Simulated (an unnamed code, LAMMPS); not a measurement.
# Aqueous H3O+ and Cl-, 0.8 mol of acid per kg of water at 280 K (206 atoms): cheaper and dearer calculations compared, part 2 of 3

Aim: see how far forces, energy, pressure and gap of aqueous H3O+ and Cl-, 0.8 mol of acid per kg of water at 280 K (206 atoms) move when the settings change, and what each change costs. A setting counts as converged where the r.m.s. difference of forces stays under 1 % of the r.m.s. force.

unnamed code; Kohn-Sham DFT, PBE+D4, PAW (set soft_2), plane waves.

The cell: 68 O, 137 H and 1 Cl. The network of contacts between molecules at the start is that of the classical potential that made the cell. The density was typed from a rule of thumb and may lie off the real one at this temperature. Only the Γ point is sampled in the main run, in a cell whose shortest periodic width is 13 Å.

So far. Step 4 (Functional r2SCAN+D4 (500 eV)): Forces differ from the reference by 265 meV/Å r.m.s., 51 % of their size; the pressure by -1.9 GPa and the gap by +0.63 eV. It took 51 s and 9 cycles; the reference's time can't be set against it, since the two runs asked for unlike analyses. Step 5 (Dispersion D3(BJ)+ATM): Forces differ from the reference by 5.8 meV/Å r.m.s., 1.1 % of their size.

**6. Cutoff 250 eV**

A lower cutoff means fewer plane waves; the question is what that does to the forces. It goes from 420 to 250 eV.

This step: Kohn-Sham DFT, PBE+D4, PAW (set soft_2), plane waves (unnamed code).

Contents of input.yaml:

```yaml
crystal:
  lattice:
    - [12.74011, 0.0, 0.0]
    - [0.0, 12.74011, 0.0]
    - [0.0, 0.0, 12.74011]
  atoms:
    [... the 206 atom lines of step 3 ...]
kpoints:
  mp_grid: { grid: [1, 1, 1] }
hamiltonian:
  xc: pbe
  dispersion: d4
scf:
  occupations: { method: fixed }
output:
  forces: true
  stress: true
  populations: true
  dos:
    method: { smearing: { sigma: 0.15 } }
    de: 0.1
    projected: { site_lists: { Cl: [Cl], H: [H], O: [O] } }
  eigenvalues: true
basis:
  ecutwfc: "250 eV"
```

On the command line:

```sh
$ dft run input.yaml --threads 8 --pin off --max-ram 15872MiB --backend cpu --events-out ev --progress --plain --runs-dir out
```

Numbers of over 12 decimals in the logs are rounded to 6 here.

Log:

```text
Warning: basis.ecutwfc = 250 eV is below the records' recommended 420 eV, and the density's cutoff is lower with it unless basis.ecutrho_ratio is high enough to keep the records' density cutoff: compare with a run at a higher cutoff
[...]
Crystal: 206 atoms, lattice volume = 2067.852 Å³
Basis set: ecut = 250 eV, 18613 PW (Γ), exchange–correlation on 144×144×144 points (8 copies of the dense FFT grid, shifted against one another)
Bands: 482, of which v1, the nominal top of the filled ones, is band 276 counted from 1 (275 counted from 0)
Symmetry: 1 space group operations
[...]
k-points: 1
[...]
SCF iter   1: F=—  HF=-41741.194895 eV  |F-HF|=—  |Δ(HF+E_count)|=         —  Δρ=4.32e-2  dr2=1.15e1  ethr=1.77e-3  ⟨swp⟩=4.0  Hψ=1671  notcnv=0  defer=199
[...]
SCF iter  10: F=-41738.538087 eV  HF=-41738.538087 eV  |F-HF|=2.65e-9  |Δ(HF+E_count)|=   3.31e-8  Δρ=1.06e-6  dr2=2.07e-8  ethr=1.81e-11  ⟨swp⟩=16.0  Hψ=3459  notcnv=0
SCF 1 converged in 10 iterations: F = -41738.538087 eV  dr2 = 2.07e-8
[...]
SCF converged after 10 iterations
Free energy (F): -41738.538087 eV
[...]
Internal energy: -41738.538087 eV  (E = F + TS)
E sigma→0 (E₀):  -41738.538087 eV
Fermi energy:    -1.996296 eV
[...]
--- Forces (eV/Å), atoms counted from 1 ---
  atom   1  O      0.35630910     1.61994653     0.08231534
  atom   2  H     -0.17930906     0.25709588    -0.99295484
  atom   3  H     -0.45191190    -0.45278940     0.04014556
  atom   4  H     -0.68402400    -1.95281671     0.77091654
  atom   5  O     -0.03343932    -0.29162683    -0.72837275
  atom   6  H     -0.10972491    -0.02953787    -0.06751094
  atom   7  H      0.48339189     0.31321260     0.46788326
  atom   8  O     -0.09738503    -0.06664235     0.47648210
  atom   9  H      1.07384174     0.33238088    -0.18006049
  atom  10  H     -0.80288680    -0.21509418     0.23727211
  atom  11  O      0.06830991    -0.24134988    -0.67623453
  atom  12  H      0.15977075     1.35323495     0.27513468
  atom  13  H     -0.10460134    -1.30857831     0.37785530
  atom  14  O     -0.81402327    -0.86307448    -0.23065812
[...]
atom 205  H      0.06599540    -0.67947959    -0.04646449
  atom 206  Cl    -0.10738633    -0.08787652    -0.07315021
  max |Σ_I F_I| component: 1.14e-4 eV/Å
--- Stress (GPa, compression-positive) ---
       -3.400759       0.110253      -0.703427
        0.110253      -4.088882       0.070704
       -0.703427       0.070704      -3.173834
  P = ⅓ Tr σ = -3.5545 GPa (-35.545 kbar)
--- Band table (eV) ---
[...]
--- Löwdin populations: 206 sites ---
  site symbol       q [e]
     0      O      6.4962
     1      H      0.5544
     2      H      0.5424
[...]
205     Cl      7.4968
  spilling = 0.010056 (of n_electrons = 552.000000)
```

Wall time 16 s (8 threads of Arm Neoverse V2, shared host); peak memory 1.6 GiB.

The program notes that the cutoff lies under the one recommended for these potentials.

Forces differ from the reference by 138 meV/Å r.m.s., 26 % of their size, far over a tolerance of 1 %; the energy by +664 meV/atom, the pressure by -1.4 GPa and the gap by -0.15 eV. The setting is coarser than the default on purpose.

**7. Own harder PAW set (930 eV)**

The potentials are swapped, which tests an error that a higher cutoff doesn't remove. Both sets freeze the same number of core electrons. Besides, the cutoff goes from 420 to 930 eV.

This step: Kohn-Sham DFT, PBE+D4, PAW (dft set), plane waves (unnamed code).

input.yaml, the sections that differ from step 6:

```yaml
hamiltonian:
  xc: pbe
  dispersion: d4
  pseudopotentials: { kind: paw, source: dft }
output:
  forces: true
  stress: true
  populations: true
  dos:
    method: { smearing: { sigma: 0.1 } }
    de: 0.1
    projected: { site_lists: { Cl: [Cl], H: [H], O: [O] } }
  eigenvalues: true
# crystal, kpoints, scf: as in step 6
# basis: removed
```

Log:

```text
[...]
Crystal: 206 atoms, lattice volume = 2067.852 Å³
Basis set: ecut = 930 eV, 133219 PW (Γ), exchange–correlation on 288×288×288 points (8 copies of the dense FFT grid, shifted against one another)
Bands: 482, of which v1, the nominal top of the filled ones, is band 276 counted from 1 (275 counted from 0)
Symmetry: 1 space group operations
[...]
k-points: 1
[...]
SCF iter   1: F=—  HF=-41944.020358 eV  |F-HF|=—  |Δ(HF+E_count)|=         —  Δρ=1.17e-1  dr2=2.37e2  ethr=3.10e-3  ⟨swp⟩=5.0  Hψ=1732  notcnv=0  defer=202
[...]
SCF iter  10: F=—  HF=-41875.872622 eV  |F-HF|=—  |Δ(HF+E_count)|=   1.04e-7  Δρ=6.52e-6  dr2=6.12e-7  ethr=1.13e-9  ⟨swp⟩=3.0  Hψ=560  notcnv=0  defer=204
SCF iter  11: F=-41875.872623 eV  HF=-41875.872623 eV  |F-HF|=1.55e-8  |Δ(HF+E_count)|=   2.95e-7  Δρ=2.34e-6  dr2=9.03e-8  ethr=1.81e-11  ⟨swp⟩=20.0  Hψ=4161  notcnv=0
SCF 1 converged in 11 iterations: F = -41875.872623 eV  dr2 = 9.03e-8
[...]
SCF converged after 11 iterations
Free energy (F): -41875.872623 eV
[...]
Internal energy: -41875.872623 eV  (E = F + TS)
E sigma→0 (E₀):  -41875.872623 eV
Fermi energy:    -2.035199 eV
[...]
Σ components = -41875.872623   (vs F -41875.872623, Δ=0.00e0)
--- Forces (eV/Å), atoms counted from 1 ---
  atom   1  O      0.69237090     1.81180561     0.29504496
  atom   2  H     -0.17331093     0.35174560    -1.34781563
  atom   3  H     -0.62955622    -0.29132161     0.19412901
  atom   4  H     -0.74284402    -2.35817168     0.78036827
[...]
atom 206  Cl    -0.10321228    -0.10385526    -0.08309367
  max |Σ_I F_I| component: 2.18e-5 eV/Å
--- Stress (GPa, compression-positive) ---
       -2.172002       0.082548      -0.648275
        0.082548      -2.708114      -0.031435
       -0.648275      -0.031435      -1.864580
  P = ⅓ Tr σ = -2.2482 GPa (-22.482 kbar)
--- Band table (eV) ---
[...]
--- Löwdin populations: 206 sites ---
  site symbol       q [e]
     0      O      6.4671
     1      H      0.5628
     2      H      0.5512
[...]
205     Cl      7.4964
  spilling = 0.011128 (of n_electrons = 552.000000)
```

Elapsed: 84 s, on 8 threads; peak memory 9.1 GiB.

Keys that differ from the reference: hamiltonian.pseudopotentials.kind = "paw" and hamiltonian.pseudopotentials.source = "dft".

Forces differ from the reference by 12 meV/Å r.m.s., 2.3 % of their size; the pressure by -0.061 GPa and the gap by +0.0059 eV. It took 84 s and 11 cycles; the reference's time can't be set against it, since the two runs asked for unlike analyses.

**8. K-mesh 2×2×2**

A denser mesh tests the sampling of the Brillouin zone.

This step: Kohn-Sham DFT, PBE+D4, PAW (set soft_2), plane waves (unnamed code).

input.yaml: that of step 7 with these lines changed.

```diff
@@ -8,3 +8,3 @@
 kpoints:
-  mp_grid: { grid: [1, 1, 1] }
+  mp_grid: { grid: [2, 2, 2] }
 hamiltonian:
@@ -12,3 +12,2 @@
   dispersion: d4
-  pseudopotentials: { kind: paw, source: dft }
 scf:
```

Log:

```text
[...]
Crystal: 206 atoms, lattice volume = 2067.852 Å³
Basis set: ecut = 420 eV, 40483 PW (Γ), exchange–correlation on 180×180×180 points (8 copies of the dense FFT grid, shifted against one another)
Bands: 482, of which v1, the nominal top of the filled ones, is band 276 counted from 1 (275 counted from 0)
Symmetry: 1 space group operations
[...]
k-points: 8
[...]
SCF iter   1: F=—  HF=-41875.439239 eV  |F-HF|=—  |Δ(HF+E_count)|=         —  Δρ=2.81e-3  dr2=1.92e-1  ethr=1.77e-3  ⟨swp⟩=4.1  Hψ=13641  notcnv=0  defer=1617
[...]
SCF iter   8: F=—  HF=-41875.292818 eV  |F-HF|=—  |Δ(HF+E_count)|=   6.98e-7  Δρ=4.38e-6  dr2=3.26e-7  ethr=2.15e-10  ⟨swp⟩=2.0  Hψ=4448  notcnv=0  defer=1611
SCF iter   9: F=-41875.292818 eV  HF=-41875.292818 eV  |F-HF|=1.19e-9  |Δ(HF+E_count)|=   1.78e-8  Δρ=1.03e-6  dr2=1.88e-8  ethr=1.81e-11  ⟨swp⟩=15.9  Hψ=28739  notcnv=0
SCF 1 converged in 9 iterations: F = -41875.292818 eV  dr2 = 1.88e-8
[...]
SCF converged after 9 iterations
Free energy (F): -41875.292818 eV
[...]
Internal energy: -41875.292818 eV  (E = F + TS)
E sigma→0 (E₀):  -41875.292818 eV
Fermi energy:    -2.026329 eV
[...]
Σ components = -41875.292818   (vs F -41875.292818, Δ=0.00e0)
--- Forces (eV/Å), atoms counted from 1 ---
  atom   1  O      0.70974320     1.80502147     0.30466665
  atom   2  H     -0.17646652     0.35323097    -1.36263460
  atom   3  H     -0.64346240    -0.28172146     0.20079659
  atom   4  H     -0.74554714    -2.36536339     0.77914018
[...]
atom 206  Cl    -0.10326431    -0.10346511    -0.08259589
  max |Σ_I F_I| component: 5.44e-5 eV/Å
--- Stress (GPa, compression-positive) ---
       -2.111835       0.080979      -0.644016
        0.080979      -2.648359      -0.033547
       -0.644016      -0.033547      -1.802976
  P = ⅓ Tr σ = -2.1877 GPa (-21.877 kbar)
--- Band table (eV; the first three rows and the last of 8) ---
[...]
--- Löwdin populations: 206 sites ---
  site symbol       q [e]
     0      O      6.4700
     1      H      0.5634
     2      H      0.5516
[...]
205     Cl      7.5014
  spilling = 0.010841 (of n_electrons = 552.000000)
```

It took 4.2 min on 8 threads; peak memory 12 GiB; 27 min of CPU time.

The program notes that it cut back its work space to fit the memory limit.

Forces differ from the reference by 0.36 meV/Å r.m.s., 0.069 % of their size, well within a tolerance of 1 %. It took 4.2 min and 9 cycles; the reference's time can't be set against it, since the two runs asked for unlike analyses.

**9. Functional BLYP+D4**

BLYP pairs Becke exchange with LYP correlation, a common choice for molecules and liquids; it tends to underbind solids. Besides, the parameters of the dispersion term change with the functional.

This step: Kohn-Sham DFT, BLYP+D4, PAW (set soft_2), plane waves (unnamed code).

input.yaml: that of step 8 with these lines changed.

```diff
@@ -8,5 +8,5 @@
 kpoints:
-  mp_grid: { grid: [2, 2, 2] }
+  mp_grid: { grid: [1, 1, 1] }
 hamiltonian:
-  xc: pbe
+  xc: blyp
   dispersion: d4
```

Log:

```text
[...]
Crystal: 206 atoms, lattice volume = 2067.852 Å³
Basis set: ecut = 420 eV, 40483 PW (Γ), exchange–correlation on 180×180×180 points (8 copies of the dense FFT grid, shifted against one another)
Bands: 482, of which v1, the nominal top of the filled ones, is band 276 counted from 1 (275 counted from 0)
Symmetry: 1 space group operations
[...]
k-points: 1
[...]
SCF iter   1: F=—  HF=-44154.860710 eV  |F-HF|=—  |Δ(HF+E_count)|=         —  Δρ=2.99e-1  dr2=1.41e3  ethr=1.77e-3  ⟨swp⟩=37.0  Hψ=7599  notcnv=0  defer=203
[...]
SCF iter  18: F=—  HF=-42007.404037 eV  |F-HF|=—  |Δ(HF+E_count)|=   1.69e-6  Δρ=5.15e-6  dr2=4.07e-7  ethr=2.87e-10  ⟨swp⟩=5.0  Hψ=913  notcnv=0  defer=204
SCF iter  19: F=-42007.404038 eV  HF=-42007.404038 eV  |F-HF|=4.16e-8  |Δ(HF+E_count)|=   5.45e-8  Δρ=1.14e-6  dr2=2.27e-8  ethr=1.81e-11  ⟨swp⟩=23.0  Hψ=5051  notcnv=0
SCF 1 converged in 19 iterations: F = -42007.404038 eV  dr2 = 2.27e-8
[...]
SCF converged after 19 iterations
Free energy (F): -42007.404038 eV
[...]
Internal energy: -42007.404038 eV  (E = F + TS)
E sigma→0 (E₀):  -42007.404038 eV
Fermi energy:    -1.887884 eV
[...]
Σ components = -42007.404038   (vs F -42007.404038, Δ=0.00e0)
--- Forces (eV/Å), atoms counted from 1 ---
  atom   1  O      0.61911007     1.77333126     0.22764892
  atom   2  H     -0.13853561     0.35347762    -1.29359041
  atom   3  H     -0.59109498    -0.28991106     0.20140680
  atom   4  H     -0.69832868    -2.28802035     0.78217599
[...]
atom 206  Cl    -0.09467888    -0.11613180    -0.09842194
  max |Σ_I F_I| component: 1.88e-4 eV/Å
--- Stress (GPa, compression-positive) ---
       -2.000923       0.079035      -0.659215
        0.079035      -2.545503      -0.032647
       -0.659215      -0.032647      -1.660920
  P = ⅓ Tr σ = -2.0691 GPa (-20.691 kbar)
--- Band table (eV) ---
[...]
--- Löwdin populations: 206 sites ---
  site symbol       q [e]
     0      O      6.4665
     1      H      0.5647
     2      H      0.5536
[...]
205     Cl      7.4976
  spilling = 0.010798 (of n_electrons = 552.000000)
```

The job ended after 49 s (8 threads; peak memory 2.9 GiB).

Forces differ from the reference by 48 meV/Å r.m.s., 9.1 % of their size; the pressure by +0.12 GPa and the gap by +0.019 eV. It took 49 s and 19 cycles; the reference's time can't be set against it, since the two runs asked for unlike analyses.

**10. Cutoff 600 eV**

The basis is enlarged, to see how much basis error the reference still holds. It goes from 420 to 600 eV.

This step: Kohn-Sham DFT, PBE+D4, PAW (set soft_2), plane waves (unnamed code).

input.yaml, the sections that differ from step 9:

```yaml
hamiltonian:
  xc: pbe
  dispersion: d4
output:
  forces: true
  stress: true
  populations: intrinsic
  dos:
    method: { smearing: { sigma: 0.15 } }
    de: 0.1
    projected: { site_lists: { Cl: [Cl], H: [H], O: [O] } }
  eigenvalues: true
basis:
  ecutwfc: "600 eV"
# crystal, kpoints, scf: as in step 9
```

Log:

```text
[...]
Crystal: 206 atoms, lattice volume = 2067.852 Å³
Basis set: ecut = 600 eV, 68891 PW (Γ), exchange–correlation on 216×216×216 points (8 copies of the dense FFT grid, shifted against one another)
Bands: 482, of which v1, the nominal top of the filled ones, is band 276 counted from 1 (275 counted from 0)
Symmetry: 1 space group operations
[...]
k-points: 1
[...]
SCF iter   1: F=—  HF=-41876.379325 eV  |F-HF|=—  |Δ(HF+E_count)|=         —  Δρ=3.01e-3  dr2=1.96e-1  ethr=1.77e-3  ⟨swp⟩=5.0  Hψ=1723  notcnv=0  defer=204
[...]
SCF iter   8: F=—  HF=-41876.244353 eV  |F-HF|=—  |Δ(HF+E_count)|=   7.57e-7  Δρ=4.36e-6  dr2=3.27e-7  ethr=2.32e-10  ⟨swp⟩=2.0  Hψ=559  notcnv=0  defer=199
SCF iter   9: F=-41876.244353 eV  HF=-41876.244353 eV  |F-HF|=0.00e0  |Δ(HF+E_count)|=   1.09e-8  Δρ=1.03e-6  dr2=1.82e-8  ethr=1.81e-11  ⟨swp⟩=15.0  Hψ=3750  notcnv=0
SCF 1 converged in 9 iterations: F = -41876.244353 eV  dr2 = 1.82e-8
[...]
SCF converged after 9 iterations
Free energy (F): -41876.244353 eV
[...]
Internal energy: -41876.244353 eV  (E = F + TS)
E sigma→0 (E₀):  -41876.244353 eV
Fermi energy:    -2.026001 eV
[...]
Σ components = -41876.244353   (vs F -41876.244353, Δ=0.00e0)
--- Forces (eV/Å), atoms counted from 1 ---
  atom   1  O      0.69520612     1.80009071     0.29625700
  atom   2  H     -0.17558492     0.35066919    -1.34819737
  atom   3  H     -0.63309940    -0.28981156     0.19390795
  atom   4  H     -0.74296117    -2.35064231     0.78008365
[...]
atom 206  Cl    -0.10348818    -0.10355874    -0.08244752
  max |Σ_I F_I| component: 5.64e-5 eV/Å
--- Stress (GPa, compression-positive) ---
       -2.169137       0.081940      -0.646394
        0.081940      -2.703960      -0.031439
       -0.646393      -0.031439      -1.863442
  P = ⅓ Tr σ = -2.2455 GPa (-22.455 kbar)
--- Band table (eV) ---
[...]
--- intrinsic populations: 206 sites ---
  site symbol       q [e]
     0      O      6.5615
     1      H      0.5709
     2      H      0.5595
[...]
205     Cl      7.5192
  spilling = 0.000000 (of n_electrons = 552.000000)
```

The job ended after 38 s (8 threads; peak memory 4.6 GiB).

Forces differ from the reference by 8.4 meV/Å r.m.s., 1.6 % of their size, over a tolerance of 1 %; the energy by -4.6 meV/atom and the pressure by -0.059 GPa. It took 38 s and 9 cycles; the reference's time can't be set against it, since the two runs asked for unlike analyses. This is the tighter run, so the reference isn't converged in this setting (nor is this run shown to be).

**11. Functional revPBE+D4**

This functional strengthens the gradient correction of exchange, which tends to weaken binding against PBE. Besides, the parameters of the dispersion term change with the functional.

This step: Kohn-Sham DFT, revPBE+D4, PAW (set soft_2), plane waves (unnamed code).

input.yaml, the sections that differ from step 10:

```yaml
hamiltonian:
  xc: revpbe
  dispersion: d4
output:
  forces: true
  stress: true
  populations: true
  dos:
    method: { smearing: { sigma: 0.1 } }
    de: 0.1
    projected: { site_lists: { Cl: [Cl], H: [H], O: [O] } }
  eigenvalues: true
# crystal, kpoints, scf: as in step 10
# basis: removed
```

Log:

```text
[...]
Crystal: 206 atoms, lattice volume = 2067.852 Å³
Basis set: ecut = 420 eV, 40483 PW (Γ), exchange–correlation on 180×180×180 points (8 copies of the dense FFT grid, shifted against one another)
Bands: 482, of which v1, the nominal top of the filled ones, is band 276 counted from 1 (275 counted from 0)
Symmetry: 1 space group operations
[...]
k-points: 1
[...]
SCF iter   1: F=—  HF=-41984.820193 eV  |F-HF|=—  |Δ(HF+E_count)|=         —  Δρ=4.07e-3  dr2=3.10e-1  ethr=1.77e-3  ⟨swp⟩=5.0  Hψ=1723  notcnv=0  defer=203
[...]
SCF iter   8: F=—  HF=-41984.626083 eV  |F-HF|=—  |Δ(HF+E_count)|=   6.12e-7  Δρ=4.26e-6  dr2=3.03e-7  ethr=2.22e-10  ⟨swp⟩=2.0  Hψ=558  notcnv=0  defer=200
SCF iter   9: F=-41984.626083 eV  HF=-41984.626083 eV  |F-HF|=2.81e-9  |Δ(HF+E_count)|=   3.86e-9  Δρ=1.17e-6  dr2=2.32e-8  ethr=1.81e-11  ⟨swp⟩=16.0  Hψ=3684  notcnv=0
SCF 1 converged in 9 iterations: F = -41984.626083 eV  dr2 = 2.32e-8
[...]
SCF converged after 9 iterations
Free energy (F): -41984.626083 eV
[...]
Internal energy: -41984.626083 eV  (E = F + TS)
E sigma→0 (E₀):  -41984.626083 eV
Fermi energy:    -1.911405 eV
[...]
Σ components = -41984.626083   (vs F -41984.626083, Δ=0.00e0)
--- Forces (eV/Å), atoms counted from 1 ---
  atom   1  O      0.66934307     1.80043192     0.27113571
  atom   2  H     -0.17501470     0.32611156    -1.25664717
  atom   3  H     -0.56741431    -0.34730235     0.14846425
  atom   4  H     -0.73671942    -2.26691687     0.76975203
[...]
atom 206  Cl    -0.11276731    -0.10084897    -0.07407053
  max |Σ_I F_I| component: 6.39e-5 eV/Å
--- Stress (GPa, compression-positive) ---
       -2.021884       0.075225      -0.657638
        0.075225      -2.556573      -0.041015
       -0.657638      -0.041015      -1.700893
  P = ⅓ Tr σ = -2.0931 GPa (-20.931 kbar)
--- Band table (eV) ---
[...]
--- Löwdin populations: 206 sites ---
  site symbol       q [e]
     0      O      6.4654
     1      H      0.5612
     2      H      0.5496
[...]
205     Cl      7.5122
  spilling = 0.011019 (of n_electrons = 552.000000)
```

Elapsed: 24 s, on 8 threads; peak memory 2.9 GiB; 3 min of CPU time.

Forces differ from the reference by 57 meV/Å r.m.s., 11 % of their size; the pressure by +0.094 GPa and the gap by +0.23 eV.

**12. The ladder side by side**

Each row is set against the plane-wave reference (Kohn-Sham DFT, PBE+D4, PAW (set soft_2), plane waves; r.m.s. force component 0.523 eV/Å). Energies are set beside the reference only for runs with its functional, potentials and electron count. The program adds a Pulay correction for the finite basis to its stress, so pressure follows the cutoff otherwise than in a code without one. Times are for 8 threads of Arm Neoverse V2, shared host. The reference's time includes ELF and grids, which some other runs skip.

| run | Δ force, r.m.s. (meV/Å) | share of r.m.s. force (%) | Δ energy (meV/atom) | Δ pressure (GPa) | Δ gap (eV) | cycles | time | host memory (GiB) |
| --- | --- | --- | --- | --- | --- | --- | --- | --- |
| reference | - | - | - | - | - | 9 | 26 s | 2.9 |
| functional r2SCAN+D4 (500 eV) | 265 | 50.7 | - | -1.92 | 0.627 | 9 | 51 s | 5.9 |
| dispersion D3(BJ)+ATM | 5.82 | 1.11 | - | 0.0184 | 0 | 9 | 24 s | 2.9 |
| cutoff 250 eV | 138 | 26.4 | 664 | -1.37 | -0.149 | 10 | 16 s | 1.6 |
| own harder PAW set (930 eV) | 11.8 | 2.26 | - | -0.0613 | 0.0059 | 11 | 84 s | 9.1 |
| k-mesh 2×2×2 | 0.363 | 0.0694 | -6.0e-4 | -8.0e-4 | 7.0e-4 | 9 | 4.2 min | 12 |
| functional BLYP+D4 | 47.5 | 9.08 | - | 0.118 | 0.0194 | 19 | 49 s | 2.9 |
| cutoff 600 eV | 8.45 | 1.62 | -4.62 | -0.0586 | 7.0e-4 | 9 | 38 s | 4.6 |
| functional revPBE+D4 | 56.9 | 10.9 | - | 0.0938 | 0.227 | 9 | 24 s | 2.9 |

(Continued in part 3 of 3.)

[Logs are printed without paths, hosts, clocks, repeated set-up lines and the standing remarks that a program may print on its own settings, such as how far it seeks lower states.]

[Hosts, paths, dates, database ids (printed as entryN), source tags and the programs' standing remarks are cut or masked in the printed files.]
